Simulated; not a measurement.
# Simulated STM of C2H4 on Mg(0001), bridge site, part 3 of 3

Wanted: filled- and empty-state images of C2H4 on Mg(0001), bridge site.

Plane-wave DFT, PBE-D3(BJ), built-in PAW (the session's first sound run).

So far, work function, upper face (eV): step 2 (relaxation) 3.60.

## (3) Band densities for the images (continued)

Level of this step: plane-wave DFT, PBE-D3(BJ), built-in PAW; Tersoff-Hamann images.

Table of local density of states 4 A over the top atom by energy, zero at the Fermi level; values in e/(Å³ eV):

| energy (eV) | mean over the cell | over C (atom 28) | over H (atom 30) |
| --- | --- | --- | --- |
| -1.90 | 1.1e-7 | 8.4e-7 | 4.4e-7 |
| -1.70 | 9.9e-8 | 7.4e-7 | 3.9e-7 |
| -1.50 | 5.1e-8 | 3.6e-7 | 2.0e-7 |
| -1.30 | 1.3e-7 | 9.7e-7 | 5.2e-7 |
| -1.10 | 5.1e-8 | 4.0e-7 | 2.1e-7 |
| -0.90 | 6.4e-8 | 4.6e-7 | 2.5e-7 |
| -0.70 | 2.8e-7 | 1.2e-6 | 7.4e-7 |
| -0.50 | 5.5e-7 | 2.6e-6 | 1.6e-6 |
| -0.30 | 5.0e-7 | 2.1e-6 | 1.3e-6 |
| -0.10 | 5.2e-7 | 2.4e-6 | 1.5e-6 |
| -0.03 | 1.5e-6 | 7.0e-6 | 4.3e-6 |
| 0.03 | 5.0e-7 | 2.8e-6 | 1.7e-6 |
| 0.10 | 4.3e-7 | 2.3e-6 | 1.4e-6 |
| 0.30 | 6.0e-7 | 2.9e-6 | 1.9e-6 |
| 0.50 | 3.3e-7 | 1.4e-6 | 1.1e-6 |
| 0.70 | 6.6e-7 | 2.8e-6 | 2.1e-6 |
| 0.90 | 1.4e-6 | 5.8e-6 | 4.4e-6 |
| 1.10 | 1.8e-7 | 5.0e-7 | 6.6e-7 |
| 1.30 | 2.9e-6 | 6.6e-6 | 8.0e-6 |
| 1.50 | 4.9e-6 | 8.4e-6 | 1.3e-5 |
| 1.70 | 4.0e-6 | 5.3e-6 | 8.8e-6 |
| 1.90 | 5.9e-5 | 7.7e-5 | 9.2e-5 |

States from 0 to 1.2 eV. Table of planar mean of the window's density by height over the top atom:

| height over the top atom (Å) | planar mean of the window's density (e/Å³) |
| --- | --- |
| 1.50 | 1.5e-4 |
| 1.75 | 8.9e-5 |
| 2.00 | 5.2e-5 |
| 2.25 | 3.0e-5 |
| 2.50 | 1.8e-5 |
| 2.75 | 1.0e-5 |
| 3.00 | 6.1e-6 |
| 3.25 | 3.6e-6 |
| 3.50 | 2.1e-6 |
| 3.75 | 1.2e-6 |
| 4.00 | 7.2e-7 |
| 4.25 | 4.2e-7 |
| 4.50 | 2.5e-7 |
| 4.75 | 1.5e-7 |
| 5.00 | 8.7e-8 |
| 5.25 | 5.2e-8 |
| 5.50 | 3.0e-8 |
| 5.75 | 1.8e-8 |
| 6.00 | 1.0e-8 |
| 6.25 | 5.7e-9 |
| 6.50 | 3.1e-9 |
| 6.75 | 1.6e-9 |

Projected DOS per atom over height of the atomic layer and energy from the Fermi level. Layers: Mg9 Mg9 Mg9 H4C2 from below.

Ten even steps from '0' (0.005 states/eV) to '9' (0.430 states/eV), each cell a mean:
```
1113
1012
1112
2113
2225
2114
3231
4430
3130
2120
2320
5450
6760
6460
7770
8580
8880
5450
6469
5455
6560
5450
```
Columns: height of the atomic layer (Å) from 8.5 to 16.9 (not evenly spaced); rows upwards: energy from the Fermi level (eV) from -4.97 to 3.92.

Band density in the cb plane at fractional x = 0.222, with atoms of Mg and C and H within 0.2 Å of it.

Values in units of 1e-3 Å⁻³, 13 rows by 16 columns, each cell a mean:
```
1.3 1.4 2.0 0.7 0.8 1.7 1.7 1.7 0.3 0.5 0.7 0.1 0.0 0.0 0.0 0.0
1.5 1.6 2.2 0.8 0.9 1.9 1.9 1.8 0.4 0.0 0.1 0.1 0.0 0.0 0.0 0.0
1.6 1.3 1.8 0.7 0.7 1.6 1.5 1.8 0.7 0.1 0.0 0.0 0.0 0.0 0.0 0.0
1.8 0.9 1.4 0.7 0.6 1.3 1.0 1.7 0.8 0.2 0.0 0.0 0.0 0.0 0.0 0.0
1.9 1.4 1.9 0.8 0.7 1.9 1.3 1.7 0.8 0.2 0.0 0.0 0.0 0.0 0.0 0.0
1.9 1.7 2.3 1.0 1.0 2.4 1.7 1.7 0.8 0.2 0.0 0.0 0.0 0.0 0.0 0.0
1.9 1.5 2.1 0.9 0.8 2.1 1.5 1.6 0.8 0.2 0.0 0.0 0.0 0.0 0.0 0.0
1.9 1.0 1.6 0.7 0.6 1.6 0.9 1.6 0.9 0.2 0.0 0.0 0.0 0.0 0.0 0.0
1.9 1.2 1.7 0.8 0.7 1.7 1.1 1.6 0.9 0.2 0.0 0.0 0.0 0.0 0.0 0.0
1.9 1.7 2.2 0.9 0.9 2.1 1.6 1.7 0.8 0.2 0.0 0.0 0.0 0.0 0.0 0.0
1.7 1.6 2.1 0.9 0.9 2.0 1.7 1.7 0.7 0.1 0.0 0.0 0.0 0.0 0.0 0.0
1.4 1.1 1.6 0.6 0.7 1.4 1.2 1.6 0.4 0.3 0.2 0.0 0.0 0.0 0.0 0.0
1.2 0.9 1.5 0.5 0.7 1.2 1.1 1.5 0.3 2.0 1.3 0.1 0.0 0.0 0.0 0.0
```
Columns run along c (16.0 Å, from fractional 0.29 to 0.93 of the cell), rows up along b (9.6 Å). Atoms in or near the plane, at fractional coordinates: Mg at (0.44, 0.22), Mg at (0.44, 0.55), Mg at (0.44, 0.89), C at (0.67, 0.01), H at (0.68, 0.12).

Band density in the cb plane at fractional x = 0.222, with atoms of Mg and C and H within 0.2 Å of it.

Ten steps, logarithmic in the rise over the least value, from '0' (0.00 × 1e-2 Å⁻³) to '9' (1.32 × 1e-2 Å⁻³), each cell a mean:
```
88889888888889998753576776421000000000000000
88888787788899998753243454321000000000000000
98887898788899998764211232210000000000000000
88888787888889998865310111100000000000000000
88888888998889999875421111000000000000000000
88889999998888999876532110000000000000000000
78889999998878999876542110000000000000000000
88899999998888999876542210000000000000000000
88899888999888999876543210000000000000000000
88998788899889999876543210000000000000000000
98998898899889999876543210000000000000000000
88998787899889999876543210000000000000000000
88999888999888999876543210000000000000000000
88899999999888999876543210000000000000000000
88899999998878899876543210000000000000000000
88899999998888999876543210000000000000000000
88899888998888999876543210000000000000000000
88898788888889999876542110000000000000000000
98888898788889999876532100000000000000000000
88888787888889999876431110000000000000000000
88889888888889999875423332110000000000000000
88889999988888998765455554210000000000000000
78889999988888898764687775321000000000000000
88889999988888998754699986421000000000000000
```
Columns run along c (16.0 Å, from fractional 0.35 to 0.99 of the cell), rows up along b (9.6 Å). Atoms in or near the plane, at fractional coordinates: Mg at (0.44, 0.22), Mg at (0.44, 0.55), Mg at (0.44, 0.89), C at (0.67, 0.01), H at (0.68, 0.12).

Band density in the cb plane at fractional x = 0.222, with atoms of Mg and C and H within 0.2 Å of it.

Values in units of 1e-2 Å⁻³, 13 rows by 16 columns, each cell a mean:
```
2.4 3.0 2.4 2.0 1.9 2.5 3.1 1.9 0.3 0.4 0.6 0.1 0.0 0.0 0.0 0.0
2.3 3.1 2.5 1.9 1.9 2.6 3.2 2.1 0.4 0.0 0.1 0.0 0.0 0.0 0.0 0.0
2.2 2.7 2.3 2.3 2.3 2.4 2.8 2.2 0.6 0.1 0.0 0.0 0.0 0.0 0.0 0.0
2.1 2.1 2.1 2.7 2.8 2.2 2.1 2.2 0.7 0.1 0.0 0.0 0.0 0.0 0.0 0.0
2.2 2.7 2.4 2.2 2.3 2.5 2.6 2.3 0.8 0.1 0.0 0.0 0.0 0.0 0.0 0.0
2.3 3.0 2.7 2.0 2.0 2.7 3.0 2.4 0.8 0.1 0.0 0.0 0.0 0.0 0.0 0.0
2.3 2.8 2.6 2.0 2.0 2.6 2.8 2.4 0.8 0.1 0.0 0.0 0.0 0.0 0.0 0.0
2.1 2.2 2.3 2.8 2.8 2.3 2.2 2.2 0.8 0.1 0.0 0.0 0.0 0.0 0.0 0.0
2.2 2.4 2.4 2.6 2.6 2.3 2.4 2.3 0.8 0.1 0.0 0.0 0.0 0.0 0.0 0.0
2.2 3.0 2.6 1.8 1.9 2.6 3.0 2.4 0.8 0.1 0.0 0.0 0.0 0.0 0.0 0.0
2.2 3.0 2.6 1.9 1.8 2.5 3.0 2.3 0.6 0.1 0.0 0.0 0.0 0.0 0.0 0.0
2.2 2.4 2.2 2.7 2.6 2.2 2.5 2.0 0.5 0.3 0.2 0.0 0.0 0.0 0.0 0.0
2.2 2.3 2.1 2.9 2.8 2.1 2.3 1.7 0.3 1.5 1.2 0.1 0.0 0.0 0.0 0.0
```
Columns run along c (16.0 Å, from fractional 0.29 to 0.93 of the cell), rows up along b (9.6 Å). Atoms in or near the plane, at fractional coordinates: Mg at (0.44, 0.22), Mg at (0.44, 0.55), Mg at (0.44, 0.89), C at (0.67, 0.01), H at (0.68, 0.12).

By hand: a state at energy E under a flat barrier decays with κ = 0.512 √(barrier in eV) Å⁻¹. For the window at +0.05 V the mean barrier is 3.63 − (+0.03) = 3.60 eV, so κ = 0.97 Å⁻¹ for states at the zone centre; the fit gives 1.06 Å⁻¹. It is larger, as for states with momentum along the surface, which decay faster.

Over the biases and setpoints the corrugation runs from 1.1 to 3.2 Å.

## (4) Varying the input

A run with a changed input: it repeats the earlier run that gave the images with kpoints.mp_grid.grid from [6, 6, 1] to [2, 2, 1]; its output block differs too.

input.yaml reads:

```yaml
crystal:
  lattice:
    - [9.63, 0.0, 0.0]
    - [4.815, 8.3398246384, 0.0]
    - [0.0, 0.0, 25.11304]
  atoms:
    - { symbol: Mg, position: [1.7e-09, 0.0, 0.338469576] }
    - { symbol: Mg, position: [1.7e-09, 0.33333333, 0.338469576] }
    - { symbol: Mg, position: [-3.3e-09, 0.66666667, 0.338469576] }
    - { symbol: Mg, position: [0.3333333317, 0.0, 0.338469576] }
    - { symbol: Mg, position: [0.3333333317, 0.33333333, 0.338469576] }
    - { symbol: Mg, position: [0.3333333317, 0.66666667, 0.338469576] }
    - { symbol: Mg, position: [0.6666666667, 0.0, 0.338469576] }
    - { symbol: Mg, position: [0.6666666717, 0.33333333, 0.338469576] }
    - { symbol: Mg, position: [0.6666666667, 0.66666667, 0.338469576] }
    - { symbol: Mg, position: [0.2225399573, 0.2222684661, 0.4408166521] }
    - { symbol: Mg, position: [0.222145166, 0.5548312533, 0.4408475759] }
    - { symbol: Mg, position: [0.2222090315, 0.8889152704, 0.4413653795] }
    - { symbol: Mg, position: [0.5556186482, 0.2220960369, 0.441193515] }
    - { symbol: Mg, position: [0.5563569141, 0.5548312533, 0.4408475759] }
    - { symbol: Mg, position: [0.556257991, 0.8886408142, 0.4407820674] }
    - { symbol: Mg, position: [0.8885249099, 0.2222684661, 0.4408166521] }
    - { symbol: Mg, position: [0.888521669, 0.5562899953, 0.4408673357] }
    - { symbol: Mg, position: [0.8884345282, 0.8886408142, 0.4407820674] }
    - { symbol: Mg, position: [-0.0006611912, -0.0001178522, 0.543224515] }
    - { symbol: Mg, position: [-0.0008079804, 0.3349492941, 0.5425845772] }
    - { symbol: Mg, position: [0.0002388717, 0.6667516108, 0.5435756572] }
    - { symbol: Mg, position: [0.3341123767, -0.0001178522, 0.543224515] }
    - { symbol: Mg, position: [0.3331865399, 0.3330799525, 0.5437087694] }
    - { symbol: Mg, position: [0.3341426491, 0.6650480351, 0.5426555332] }
    - { symbol: Mg, position: [0.66674681, -0.0001602866, 0.543790159] }
    - { symbol: Mg, position: [0.667066841, 0.3330799525, 0.5437087694] }
    - { symbol: Mg, position: [0.6663428508, 0.6667516108, 0.5435756572] }
    - { symbol: C, position: [0.2319213407, 0.008316688, 0.6740486581] }
    - { symbol: C, position: [0.0930953046, 0.008316688, 0.6740486581] }
    - { symbol: H, position: [0.2360554444, 0.1193716125, 0.6760058975] }
    - { symbol: H, position: [0.3470568565, 0.8970583019, 0.6722883474] }
    - { symbol: H, position: [0.9779062764, 0.1193716125, 0.6760058975] }
    - { symbol: H, position: [0.0892181749, 0.8970583019, 0.6722883474] }
kpoints:
  mp_grid: { grid: [2, 2, 1] }
hamiltonian:
  xc: pbe
  dispersion: d3bj
scf:
  occupations: { method: fermi_dirac, width: 0.05 }
  convergence: { dr2_threshold: 1.0e-09 }
  n_extra_bands: 58
efield:
  axis: 3
  dipole_correction: true
  ramp_position: 0.97
  ramp_width: 0.06
output:
  band_densities: [{ e_range: [-0.4, 0] }, { e_range: [0, 0.4] }]
  write_potential: true
  write_density: true
  volumetric_format: npy
basis:
  ecutwfc: "600 eV"
```

The run is started by

```console
$ dft run input.yaml --threads 4 --pin off --max-ram 12288MiB --backend cpu --events-out ev --progress --plain --runs-dir out
```

Numbers of over 12 decimals in the logs are rounded to 6 here.

Log:

```text
[...]
Crystal: 33 atoms, lattice volume = 2016.891 Å³
Basis set: ecut = 600 eV, 67415 PW (Γ)
Bands: 199, of which v1, the nominal top of the filled ones, is band 141 counted from 1 (140 counted from 0)
Symmetry: 2 space group operations
[...]
k-points: 3 of 4
[...]
SCF iter   1: F=—  HF=-52507.666858 eV  |F-HF|=—  |Δ(HF+E_count)|=         —  Δρ=1.09e-3  dr2=5.60e-2  ethr=1.77e-3  p=-0.084 e·Å  D=-7.50e-3 V/Å  ΔV_dip=0.19 eV  dr2_dipole=1.06e-2  V_vac-E_F(+/−)=3.97/3.78 eV  ⟨swp⟩=10.0  Hψ=3246  notcnv=0  defer=35
[...]
SCF iter  11: F=-52507.662325 eV  HF=-52507.662325 eV  |F-HF|=3.57e-10  |Δ(HF+E_count)|=  6.48e-10  Δρ=4.52e-8  dr2=1.98e-10  ethr=1.00e-12  p=0.081 e·Å  D=7.24e-3 V/Å  ΔV_dip=-0.18 eV  dr2_dipole=4.61e-11  V_vac-E_F(+/−)=3.65/3.83 eV  ⟨swp⟩=22.3  Hψ=3066  notcnv=0
SCF 1 converged in 11 iterations: F = -52507.662325 eV  dr2 = 1.98e-10
[...]
SCF converged after 11 iterations
Free energy (F): -52507.662325 eV
[...]
Internal energy: -52507.472607 eV  (E = F + TS)
E sigma→0 (E₀):  -52507.567466 eV
Entropy (-TS):   -0.189717 eV (-5.749 meV/atom)
Fermi energy:    -0.630496 eV
Dipole field:    D = 0.007242 V/Å  (p = 0.080717 e·Å, saw-weighted, corrected)
Work function:   Φ+ = 3.6490 eV   Φ− = 3.8309 eV
[...]
--- Band table (eV) ---
  k-point 0: bands = [... 137 lower, -0.9734, -0.8985, -0.8959, -0.7583, -0.7513, -0.0223, -0.0134, 0.2933, ... 54 higher]
  k-point 1: bands = [... 137 lower, -0.9770, -0.8833, -0.7445, -0.5678, -0.5642, -0.5602, -0.5474, -0.0283, ... 54 higher]
  k-point 2: bands = [... 137 lower, -0.9895, -0.8834, -0.7599, -0.5676, -0.5650, -0.5624, -0.5540, 0.0170, ... 54 higher]
--- Band densities, each state counted as filled ---
  window                                       electrons  max residual (eV)  cut levels
  e_range: [-0.4, 0]                            7.500000             2.1e-6           0
  e_range: [0, 0.4]                             6.000000             8.9e-6           0
```

It took 48 s on 4 threads of Arm Neoverse V2, shared host; peak memory 7.8 GiB.

| quantity | this run | earlier run | difference |
| --- | --- | --- | --- |
| work function, upper face (eV) | 3.649 | 3.627 | 0.022 |
| work function, lower face (eV) | 3.831 | 3.797 | 0.034 |
| dipole along the normal (e·Å) | 0.08072 | 0.07556 | 0.0052 |
| decay constant at -0.4 V (Å⁻¹) | 1.084 | 1.088 | -0.0040 |
| corrugation at -0.4 V, setpoint from 3 Å (Å) | 1.277 | 1.303 | -0.026 |
| decay constant at +0.4 V (Å⁻¹) | 1.082 | 1.065 | 0.017 |
| corrugation at +0.4 V, setpoint from 3 Å (Å) | 2.266 | 1.557 | 0.71 |

What moves beyond 0.01 in its unit (for the dipole 0.5 % and 5e-5 e·Å, for corrugations under 0.1 Å a tenth of their size): corrugation at +0.4 V, setpoint from 3 Å (+0.709 Å), dipole along the normal (+0.00515 e·Å), work function, lower face (+0.0341 eV), corrugation at -0.4 V, setpoint from 3 Å (-0.0261 Å) and work function, upper face (+0.0225 eV), among others.

The change shows in the results, which are not taken further.

## (5) The same run with other settings

This step: plane-wave DFT, PBE-D3(BJ), built-in PAW; Tersoff-Hamann images, but for the change named below.

Another changed input: it repeats the earlier run that gave the images with hamiltonian.xc from pbe to r2scan, magnetization to spin_polarized: true and scf.mixing.preconditioner to kerker_dos; its output block differs too.

input.yaml reads:

```yaml
crystal:
  lattice:
    - [9.63, 0.0, 0.0]
    - [4.815, 8.3398246384, 0.0]
    - [0.0, 0.0, 25.11304]
  atoms:
    - { symbol: Mg, position: [1.7e-09, 0.0, 0.338469576], spin: 0.5 }
    - { symbol: Mg, position: [1.7e-09, 0.33333333, 0.338469576], spin: -0.5 }
    - { symbol: Mg, position: [-3.3e-09, 0.66666667, 0.338469576], spin: 1.0 }
    - { symbol: Mg, position: [0.3333333317, 0.0, 0.338469576], spin: -0.5 }
    - { symbol: Mg, position: [0.3333333317, 0.33333333, 0.338469576], spin: 2.0 }
    - { symbol: Mg, position: [0.3333333317, 0.66666667, 0.338469576], spin: -2.0 }
    - { symbol: Mg, position: [0.6666666667, 0.0, 0.338469576], spin: -1.0 }
    - { symbol: Mg, position: [0.6666666717, 0.33333333, 0.338469576], spin: -1.0 }
    - { symbol: Mg, position: [0.6666666667, 0.66666667, 0.338469576], spin: -4.0 }
    - { symbol: Mg, position: [0.2225399573, 0.2222684661, 0.4408166521], spin: -0.5 }
    - { symbol: Mg, position: [0.222145166, 0.5548312533, 0.4408475759], spin: -1.0 }
    - { symbol: Mg, position: [0.2222090315, 0.8889152704, 0.4413653795], spin: -4.0 }
    - { symbol: Mg, position: [0.5556186482, 0.2220960369, 0.441193515], spin: 4.0 }
    - { symbol: Mg, position: [0.5563569141, 0.5548312533, 0.4408475759], spin: -1.0 }
    - { symbol: Mg, position: [0.556257991, 0.8886408142, 0.4407820674], spin: 2.0 }
    - { symbol: Mg, position: [0.8885249099, 0.2222684661, 0.4408166521], spin: 4.0 }
    - { symbol: Mg, position: [0.888521669, 0.5562899953, 0.4408673357], spin: -0.5 }
    - { symbol: Mg, position: [0.8884345282, 0.8886408142, 0.4407820674], spin: -0.5 }
    - { symbol: Mg, position: [-0.0006611912, -0.0001178522, 0.543224515], spin: -2.0 }
    - { symbol: Mg, position: [-0.0008079804, 0.3349492941, 0.5425845772], spin: 1.0 }
    - { symbol: Mg, position: [0.0002388717, 0.6667516108, 0.5435756572], spin: -1.0 }
    - { symbol: Mg, position: [0.3341123767, -0.0001178522, 0.543224515], spin: -2.0 }
    - { symbol: Mg, position: [0.3331865399, 0.3330799525, 0.5437087694], spin: 2.0 }
    - { symbol: Mg, position: [0.3341426491, 0.6650480351, 0.5426555332], spin: -2.0 }
    - { symbol: Mg, position: [0.66674681, -0.0001602866, 0.543790159], spin: 4.0 }
    - { symbol: Mg, position: [0.667066841, 0.3330799525, 0.5437087694], spin: -2.0 }
    - { symbol: Mg, position: [0.6663428508, 0.6667516108, 0.5435756572], spin: -0.5 }
    - { symbol: C, position: [0.2319213407, 0.008316688, 0.6740486581], spin: -1.0 }
    - { symbol: C, position: [0.0930953046, 0.008316688, 0.6740486581], spin: -4.0 }
    - { symbol: H, position: [0.2360554444, 0.1193716125, 0.6760058975], spin: 0.5 }
    - { symbol: H, position: [0.3470568565, 0.8970583019, 0.6722883474], spin: -4.0 }
    - { symbol: H, position: [0.9779062764, 0.1193716125, 0.6760058975], spin: 1.0 }
    - { symbol: H, position: [0.0892181749, 0.8970583019, 0.6722883474], spin: 1.0 }
kpoints:
  mp_grid: { grid: [6, 6, 1] }
hamiltonian:
  xc: r2scan
  dispersion: d3bj
scf:
  occupations: { method: fermi_dirac, width: 0.05 }
  convergence: { dr2_threshold: 1.0e-09 }
  n_extra_bands: 58
  mixing: { preconditioner: kerker_dos }
efield:
  axis: 3
  dipole_correction: true
  ramp_position: 0.97
  ramp_width: 0.06
output:
  band_densities: [{ e_range: [-0.4, 0] }, { e_range: [0, 0.4] }]
  write_potential: true
  write_density: true
  volumetric_format: npy
basis:
  ecutwfc: "600 eV"
magnetization:
  spin_polarized: true
```

Log:

```text
Warning: the band count 199 (scf.n_extra_bands) hosts the net moment |M| = 12.0000 μB (N_el = 282) but caps the reachable moment at 2·n_bands − N_el = 116.0000 μB, below the 204 bands that the automatic rule leaves for it — a moment growing past the seed, or the majority channel's smearing tail, pins there with fewer empty majority states than that count leaves; raise or omit scf.n_extra_bands unless the cap is intended
Warning: the engine holds no damping parameters fitted to this dispersion correction and functional, so the run takes those fitted to r2scan beside the three-body term, which d3bj leaves out (hamiltonian.dispersion, under Limitations)
scf.n_extra_bands = 58 over 141 filled bands (N_el = 282.0): the run solves 199 bands
Engine: dft, aarch64-unknown-linux-gnu
Pseudopotentials: kind: paw
Pseudopotential: Mg, paw, valence charge 10, recommended cutoff 500 eV (meta_gga), Mg.paw
Pseudopotential: C, paw, valence charge 4, recommended cutoff 500 eV (meta_gga), C.paw
Pseudopotential: H, paw, valence charge 1, recommended cutoff 500 eV (meta_gga), H.paw
Functional definition: r2SCAN
  parameter k0 = 0.174
  parameter k1 = 0.065
  parameter a1 = 4.9479
  exchange = r2scan_x(k0 = k0, k1 = k1, a1 = a1)
  correlation = r2scan_c
name one with --spill-dir DIR, on a local disk that has 2.80 GiB free on top of a fifth of its size, which is kept free (a 1 TiB disk: 207.60 GiB free)
with nothing else changed it takes a maximum of at least 13.10 GiB, with nothing to spare, and 14.40 GiB leaves up to a tenth: --max-ram 14.40GiB where that set the maximum, else more of the term that did, and with no share typed, where 14.40 GiB is over 0.88 of the host's memory or its container's limit, a share of 0.88 or more that holds the maximum too (--max-ram-frac F), where one does; The budget is ten eleventh [...]
```

Run time: 2.3 s. Hardware: 4 threads; peak memory 0.42 GiB.

The program refused the input before any cycle.

## (6) Results

* work function: 3.63 eV
* filled states, sample bias -0.05 V, setpoint the mean density at 3 Å: corrugation 1.4 Å, highest over C
* filled states, sample bias -0.05 V, setpoint the mean density at 5 Å: corrugation 1.2 Å, highest over C
* filled states, sample bias -0.4 V, setpoint the mean density at 3 Å: corrugation 1.3 Å, highest over C
* filled states, sample bias -0.4 V, setpoint the mean density at 5 Å: corrugation 1.1 Å, highest over C
* filled states, sample bias -1.2 V, setpoint the mean density at 3 Å: corrugation 1.4 Å, highest over C
* filled states, sample bias -1.2 V, setpoint the mean density at 5 Å: corrugation 1.1 Å, highest over C
* empty states, sample bias +0.05 V, setpoint the mean density at 5 Å: corrugation 3.2 Å, highest over C
* empty states, sample bias +0.4 V, setpoint the mean density at 3 Å: corrugation 1.6 Å, highest over C
* empty states, sample bias +0.4 V, setpoint the mean density at 5 Å: corrugation 1.4 Å, highest over C
* empty states, sample bias +1.2 V, setpoint the mean density at 3 Å: corrugation 1.5 Å, highest over C
* empty states, sample bias +1.2 V, setpoint the mean density at 5 Å: corrugation 1.3 Å, highest over C

What this shows: The bright spots lie over C in the filled states and over C in the empty states, with corrugations from 1.1 to 3.2 Å. Between 3 and 5 Å the density falls as exp(−2κz) with κ from 1.06 to 1.10 Å⁻¹, so the current drops by a factor of 8.3 to 9.1 per ångström. Windows of 0.1 eV or less hold few states of the mesh, so their images are sensitive to sampling. The Tersoff-Hamann model takes an s-wave tip and leaves out forces between tip and sample. The in-plane cell was held at the value typed in, not relaxed.

[Logs are printed without paths, hosts, clocks, repeated set-up lines and the standing remarks that a program may print on its own settings, such as how far it seeks lower states.]

[Hosts, paths, dates, database ids (printed as entryN), source tags and the programs' standing remarks are cut or masked in the printed files.]
